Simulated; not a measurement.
# Racah parameters and Slater integrals of the screened Cu d interaction in model cubic SrCuO₃

A DFT+U or many-body calculation usually describes the repulsion within a d shell by at most three numbers, as if the atom were a sphere. Constrained RPA gives a whole table of interaction elements instead, and it is worth knowing whether three numbers can stand in for it. The case here is a hypothetical SrCuO₃ in the ideal cubic perovskite structure, relaxed without spin polarisation. The first attempt below contains an error in one of the averages; it is found and corrected before the comparison.

## Three integrals for a spherical shell

Suppose that all five d orbitals share one radial function and that the interaction depends only on the distance between the two electrons. Expanded in spherical harmonics, it then meets products of two $l=2$ functions, which contain only the even orders 0, 2 and 4. Three radial integrals remain, $F^0$, $F^2$ and $F^4$. Racah's combinations of them are

$$A=F^0-\frac{F^4}{9},\qquad B=\frac{F^2}{49}-\frac{5F^4}{441},\qquad C=\frac{35F^4}{441}.$$

For real orbitals the exchange elements are

$$J_{x^2-y^2,xy}=C,\qquad J_{z^2,xz}=B+C,$$

$$J_{xy,xz}=J_{x^2-y^2,xz}=3B+C,\qquad J_{z^2,xy}=J_{z^2,x^2-y^2}=4B+C.$$

The direct elements are $U_{m,m}=A+4B+3C$ for every orbital and $U'_{m,m'}=U_{m,m}-2J_{m,m'}$ for two different ones.

| quantity | symbol | value | unit | origin |
| --- | --- | --- | --- | --- |
| exchange element between x²−y² and xy | $J_{x^2-y^2,xy}$ | 0.561 | eV | computed [1] |
| exchange element between z² and xy | $J_{z^2,xy}$ | 1.05 | eV | computed [1] |
| direct element within one t₂g orbital | $U_{xy,xy}$ | 11.70 | eV | computed [1] |
| bare direct element within a t₂g orbital, a measure of its compactness | $V_{xy,xy}$ | 28.30 | eV | computed [1] |
| the same within an e_g orbital | $V_{z^2,z^2}$ | 29.29 | eV | computed [1] |

[1] Computed: unnamed code, constrained RPA on LDA, plane waves, PAW.

Both exchange elements in the data join an e_g to a t₂g orbital. Cubic symmetry alone ties all elements of that kind to two numbers, so they can fix $B$ and $C$ but cannot test the sphere. The test lies in the elements within each set.

## From three elements to the Slater integrals

The first exchange element is Racah's $C$ itself:

$$C=J_{x^2-y^2,xy}=0.561\ \text{eV}.$$

The second then gives $B$, and the direct element gives $A$:

$$B=\frac{J_{z^2,xy}-J_{x^2-y^2,xy}}{4}=\frac{1.05-0.561}{4}=0.122\ \text{eV},$$

$$A=U_{xy,xy}-4B-3C=11.70-4\times0.122-3\times0.561=9.529\ \text{eV}.$$

Inverting Racah's definitions gives

$$F^4=\frac{441\,C}{35}=\frac{441\times0.561}{35}=7.07\ \text{eV},$$

$$F^2=49B+7C=49\times0.122+7\times0.561=9.91\ \text{eV},$$

$$F^0=A+\frac{F^4}{9}=9.529+\frac{7.07}{9}=10.3\ \text{eV},$$

$$\frac{F^4}{F^2}=\frac{7.07}{9.91}=0.713.$$

## Predictions for the other elements

Between two t₂g orbitals, and between the two e_g orbitals, the exchange should be

$$J_{xy,xz}=3B+C=3\times0.122+0.561=0.927\ \text{eV},$$

$$J_{z^2,x^2-y^2}=4B+C=4\times0.122+0.561=1.05\ \text{eV}.$$

The direct elements follow:

$$U'_{xy,xz}=U_{xy,xy}-2J_{xy,xz}=11.70-2\times0.927=9.846\ \text{eV},$$

$$U_{z^2,z^2}=A+4B+3C=9.529+4\times0.122+3\times0.561=11.70\ \text{eV}.$$

The last line returns the t₂g input, because a sphere makes no distinction between the two sets.

A DFT+U input also asks for a single Hund coupling $J_S$. Kanamori's exchange of the t₂g shell is the familiar choice:

$$J_S=3B+C=3\times0.122+0.561=0.927\ \text{eV}.$$

## The check that fails

A DFT+U program turns $J_S$ back into Slater integrals through $F^2+F^4=14J_S$. With 0.927 eV the sum would be about 13 eV. The integrals found above add up to $9.91+7.07=16.98$ eV.

The integrals follow directly from the data, so the fault must lie in $J_S$. Kanamori's $J$ is the exchange within the t₂g set, whereas the program expects an average over the whole shell. Let $\bar J$ be the mean exchange over the ten pairs of different orbitals. The mean of the direct elements over all 25 ordered pairs, equal orbitals included, is $F^0=U_{m,m}-\tfrac{8}{5}\bar J$. The mean of $U'-J$ over different orbitals is $U_{m,m}-3\bar J$. The Slater-averaged coupling is the difference of these means, $J_S=\tfrac{7}{5}\bar J$. Counting the ten pairs gives $\bar J=\tfrac{5}{2}B+C$, and hence

$$J_S=\frac{7}{2}B+\frac{7}{5}C=\frac{F^2+F^4}{14}=\frac{9.91+7.07}{14}=1.21\ \text{eV}.$$

The wrong value would have made the multiplet splittings too small by about a quarter. The predictions for individual elements did not use $J_S$ and stand as they were.

| step | symbol | value | unit |
| --- | --- | --- | --- |
| Racah C | $C$ | 0.561 | eV |
| Racah B | $B$ | 0.122 | eV |
| Racah A | $A$ | 9.529 | eV |
| Slater integral F⁴ | $F^4$ | 7.07 | eV |
| Slater integral F² | $F^2$ | 9.91 | eV |
| Slater integral F⁰ | $F^0$ | 10.3 | eV |
| ratio F⁴/F² | $F^4/F^2$ | 0.713 | – |
| predicted exchange between two t₂g orbitals | $J_{xy,xz}$ | 0.927 | eV |
| predicted exchange between the two e_g orbitals | $J_{z^2,x^2-y^2}$ | 1.05 | eV |
| predicted direct element between two t₂g orbitals | $U'_{xy,xz}$ | 9.846 | eV |
| predicted direct element within an e_g orbital | $U_{z^2,z^2}$ | 11.70 | eV |
| Slater-averaged Hund coupling | $J_S$ | 1.21 | eV |

## Against the full table

The reference elements come from the same constrained-RPA calculation on LDA as the inputs. The comparison therefore tests the spherical form, not the accuracy of the interaction itself.

| quantity | by hand | reference | unit | hand value less reference |
| --- | --- | --- | --- | --- |
| exchange between t₂g orbitals | 0.927 | 0.896 (a) | eV | +0.031 (+3.5 %) |
| exchange between e_g orbitals | 1.05 | 1.07 (a) | eV | −0.020 (−1.9 %) |
| direct element between t₂g orbitals | 9.846 | 9.920 (a) | eV | −0.074 (−0.7 %) |
| direct element within an e_g orbital | 11.70 | 12.20 (a) | eV | −0.50 (−4.1 %) |

(a) Full calculation, as in [1].

The two exchange predictions miss in opposite directions, by more than rounding allows. The direct element between t₂g orbitals is not a separate success: twice the error in $J_{xy,xz}$ accounts for about 0.06 eV of its 0.074 eV miss.

The largest miss in energy is the 0.50 eV by which the sphere underestimates $U_{z^2,z^2}$. The bare elements show where it begins. The bare Coulomb interaction depends on distance alone, so a common radial function would make them equal, yet the e_g value is higher by 0.99 eV. The orbitals themselves therefore break the spherical rule. After screening the two elements differ by only 0.50 eV, so screening narrows the difference instead of causing it.

The exchange errors fit this picture. Stretching a radial function divides every bare Slater integral by the same factor, and the bare elements suggest that the e_g orbitals are some 3 or 4 % more compact. Predictions drawn from elements that mix the two sets should then come out roughly 2 % too high for the t₂g exchange and 2 % too low for the e_g exchange. This argument gives both signs and the size of the e_g miss, but only part of the t₂g miss. The rest may come from screening in the crystal, which is not a function of distance alone; that is a conjecture.

The misfit also limits the Slater integrals. Fitting $B$ to the t₂g exchange at fixed $C$ would lower it by about 0.01 eV, and $F^2$, which contains $49B$, by about 0.5 eV.

## What this says about copper in SrCuO₃

The screened interactions obey the spherical relations to within about 4 % for the elements tested. Three parameters are a fair summary of the shell, but they lose the 0.50 eV difference between e_g and t₂g repulsion, which is not small beside a Hund coupling of 1.21 eV and matters when the balance between the two sets is at issue.

At an octahedral site one would expect the e_g orbitals, which point at the oxygen ions, to spread more. Here they are the more compact ones. The model gives the oxygen p states orbitals of their own, so the d orbitals need not carry the covalent tails. The near-spherical result thus describes atom-like basis orbitals and does not make the bonding ionic. Copper, with a formal charge of 4+, mixes strongly with oxygen: in the full calculation the largest hopping between d and p orbitals is well over 1 eV. The parameters belong to this non-magnetic d–p model and its energy window, and should not be carried over to a model with d orbitals alone.

Wall times in the study that this comes from, which may hold more runs than are used here (LDA, SrCuO3, 5 atoms, cutoff 420 eV), all on 4 threads of Arm Neoverse V2, shared host:

| run | k-mesh | screening k-mesh | wall time |
| --- | --- | --- | --- |
| cell relaxation | 6×6×6 | – | 4.7 s |
| SCF and constrained RPA | 8×8×8 | 4×4×4 | 3.1 min |
